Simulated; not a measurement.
# Si(111) with SH on 25 % of the top atoms and H on the rest: bands and core levels, part 3 of 3

Aim: core-level components, unfolded bands and work function of Si(111) with SH on 25 % of the top atoms and H on the rest.

DFT, PBE, plane-wave PAW, scalar-relativistic; PAW set soft_1.

So far, gap on the k-mesh (eV): step 2 (relaxation) 1.11; step 3 (bands by layer) 1.11.

## 5. Z+1 stand-in on atom 9

System of this step: Si23PH8S. The cell holds 33 atoms: 8 H, 1 S, 23 Si and 1 P. Its edges and angles: a = 7.679 Å, b = 7.679 Å, c = 24.924 Å, α = 90.0°, β = 90.0°, γ = 60.0°. It derives from Si. Regions: ad, 5 atoms (1 S and 4 H); L1, 4 atoms (3 Si and 1 P); L2, 4 atoms (4 Si); L3, 4 atoms (4 Si); mid, 4 atoms (4 Si); rest, 12 atoms (8 Si and 4 H). Vacuum lies along c.

The same swap on atom 9.

input.yaml

```yaml
crystal:
  lattice:
    - [7.6791796437, 0.0, 0.0]
    - [3.8395898218, 6.6503646517, 0.0]
    - [0.0, 0.0, 24.9237769138]
  atoms:
    - { symbol: H, position: [0.0956560827, 0.0804751186, 0.7194890831] }
    - { symbol: S, position: [-0.0110170195, -0.0138161511, 0.7105873502] }
    - { symbol: H, position: [0.4981500514, -0.0007223879, 0.6838175509] }
    - { symbol: H, position: [8.43032e-05, 0.4972181675, 0.6839060261] }
    - { symbol: H, position: [0.5006386351, 0.4993100613, 0.6843206081] }
    - { symbol: Si, position: [-0.0001151465, -0.0011474243, 0.6235180346] }
    - { symbol: Si, position: [0.4990162576, -0.0006994642, 0.623457775] }
    - { symbol: Si, position: [6.62501e-05, 0.4982944532, 0.6235581939] }
[... 21 atom lines left out ...]
    - { symbol: H, position: [0.0, 0.0, 0.280856309] }
    - { symbol: H, position: [0.5, 0.0, 0.280856309] }
    - { symbol: H, position: [0.0, 0.5, 0.280856309] }
    - { symbol: H, position: [0.5, 0.5, 0.280856309] }
kpoints:
  mp_grid: { grid: [3, 3, 1] }
scf:
  occupations: { method: fermi_dirac, width: 0.02 }
  n_extra_bands: 25
hamiltonian:
  xc: pbe
  pseudopotentials: { kind: paw, paw: { folder: soft_1 } }
output:
  forces: true
  write_potential: true
  volumetric_format: []
efield:
  axis: 3
  dipole_correction: true
```

The run is started by

```console
> dft run input.yaml --threads 4 --pin off --max-ram 11264MiB --backend cpu --events-out ev --progress --plain --runs-dir out
```

It took 25 s on 4 threads of Intel Xeon Platinum 8559C (Emerald Rapids), shared host; peak memory 2.4 GiB; 91 s of CPU time.

This step gave:

```
free energy             : -16407.5426 eV
energy at zero smearing : -16407.5305 eV
smearing term TS        : 0.02423 eV
Fermi energy            : 0.7574 eV
```

## 6. Z+1 stand-in on atom 10

System of this step: Si23PH8S. The cell holds 33 atoms: 8 H, 1 S, 23 Si and 1 P. Its edges and angles: a = 7.679 Å, b = 7.679 Å, c = 24.924 Å, α = 90.0°, β = 90.0°, γ = 60.0°. It derives from Si. Regions: ad, 5 atoms (1 S and 4 H); L1, 4 atoms (4 Si); L2, 4 atoms (1 P and 3 Si); L3, 4 atoms (4 Si); mid, 4 atoms (4 Si); rest, 12 atoms (8 Si and 4 H). Vacuum lies along c.

The same swap on atom 10.

Changes to input.yaml since step 5:

```diff
@@ -14,4 +14,4 @@
     - { symbol: Si, position: [6.62501e-05, 0.4982944532, 0.6235581939] }
-    - { symbol: P, position: [0.5000064838, 0.4988179165, 0.6240862431] }
-    - { symbol: Si, position: [0.8323541313, 0.3328225607, 0.5923812009] }
+    - { symbol: Si, position: [0.5000064838, 0.4988179165, 0.6240862431] }
+    - { symbol: P, position: [0.8323541313, 0.3328225607, 0.5923812009] }
     - { symbol: Si, position: [0.3333861759, 0.3328114667, 0.5926099916] }
```

It took 25 s on 4 threads; peak memory 2.4 GiB; 96 s of CPU time.

This step gave:

| Item | Value |
| --- | --- |
| free energy | -16407.7227 eV |
| energy at zero smearing | -16407.7110 eV |
| smearing term TS | 0.02346 eV |
| Fermi energy | 0.7546 eV |

## 7. Z+1 stand-in on atom 18

System of this step: Si23PH8S. The cell holds 33 atoms: 8 H, 1 S, 23 Si and 1 P. Cell: a = 7.679 Å, b = 7.679 Å, c = 24.924 Å, α = 90.0°, β = 90.0°, γ = 60.0°. It derives from Si. Regions: ad, 5 atoms (1 S and 4 H); L1, 4 atoms (4 Si); L2, 4 atoms (4 Si); L3, 4 atoms (4 Si); mid, 4 atoms (1 P and 3 Si); rest, 12 atoms (8 Si and 4 H). Vacuum lies along c.

The same swap on atom 18.

Changes to input.yaml since step 6:

```diff
@@ -15,3 +15,3 @@
     - { symbol: Si, position: [0.5000064838, 0.4988179165, 0.6240862431] }
-    - { symbol: P, position: [0.8323541313, 0.3328225607, 0.5923812009] }
+    - { symbol: Si, position: [0.8323541313, 0.3328225607, 0.5923812009] }
     - { symbol: Si, position: [0.3333861759, 0.3328114667, 0.5926099916] }
@@ -23,3 +23,3 @@
     - { symbol: Si, position: [0.3332888425, 0.8334303517, 0.4975572717] }
-    - { symbol: Si, position: [0.1666592509, 0.1667794953, 0.465576834] }
+    - { symbol: P, position: [0.1666592509, 0.1667794953, 0.465576834] }
     - { symbol: Si, position: [0.6665844708, 0.1669871442, 0.4656135666] }
```

Run time: 18 s. Hardware: 4 threads; peak memory 2.4 GiB.

Numbers from this step:

* free energy: -16407.7079 eV
* energy at zero smearing: -16407.6960 eV
* smearing term TS: 0.02382 eV
* Fermi energy: 0.6625 eV

## 8. Shifts from the Z+1 runs

An atom with a screened core hole acts like the next element, so the difference of two such total energies is the shift between the two sites; positive is more bound. Shifts count from the last listed atom of each element.

```
atom   region  replaced by  shell meant  free energy (eV)  shift (eV)
 Si6  layer 1            P           2p        -16407.131       +0.58
 Si9  layer 1            P           2p        -16407.543       +0.17
Si10  layer 2            P           2p        -16407.723       -0.01
Si18   middle            P           2p        -16407.708       +0.00
```

The stand-in's nearest image is 7.7 Å away. The method gives no absolute levels and the same shift for every shell of an atom.

## 9. Summary of results

- ionisation potential: 4.93 eV (upper face; lower face 4.67 eV)
- electron affinity (Kohn–Sham): 3.82 eV (slab's lowest empty level against the upper vacuum)
- Si core shifts among the listed atoms, from the last listed one: -0.01 to +0.58 eV

**Reading.** The valence top of Si(111) with SH on 25 % of the top atoms and H on the rest lies 4.93 eV (upper face; lower face 4.67 eV) below the vacuum and the lowest empty level 3.82 eV below the vacuum of the upper face. Only the strongest levels a point were stored, too few to count surface states. The upper face's value lies 0.25 eV above that of the hydrogen-covered lower face; the difference is the dipole step of the groups. Core shifts by the Z+1 route: Si -0.01 to +0.58 eV. Among the sites run, the most bound Si 2p level is that of Si6 (layer 1), bonded to 3 Si and 1 S; the least bound, 0.59 eV shallower, that of Si10 (layer 2), bonded to 4 Si. That is the order that electronegative neighbours give as a rule, though screening of the hole enters too. With the next element in place the extra electron enters the lowest empty band of the cell, and its attraction to the stand-in enters the order. At 21.2 eV the valence spectrum has its highest listed peaks within 10.8 eV at 1.5 eV (mixed, S 3p leading), 3.7 eV (H 1s), 5.5 eV (H 1s) and 9.0 eV (mixed, H 1s leading). At 1486.7 eV the valence spectrum has its highest listed peaks within 13 eV at 2.3 eV (Si 3p), 3.5 eV (Si 3p), 6.6 eV (Si 3s) and 9.3 eV (Si 3s). The shell named is the one with most of the intensity, cross sections included, not always the one with most states there. In the main run, from 1486.7 eV towards hard X-rays the Si 3s share grows by 19 points, as its cross section falls more slowly with photon energy than those of the shells it gains on. The spectra rest on a 3×3×1 mesh, so closely spaced maxima can be ripples of the mesh. The slab's own atoms span 7.1 Å, so bulk bands appear as a few quantum-well levels, and states of the two faces can mix. The affinity uses the Kohn–Sham gap, which is too small, so the true affinity is lower and the true ionisation potential usually higher.

[Logs are printed without paths, hosts, clocks, repeated set-up lines and the standing remarks that a program may print on its own settings, such as how far it seeks lower states.]

[Hosts, paths, dates, database ids (printed as entryN), source tags and the programs' standing remarks are cut or masked in the printed files.]

[Maps of the electrostatic potential energy from the program leave out the sawtooth potential of an applied field or a dipole correction, so their vacuum need not be flat; work functions include it.]
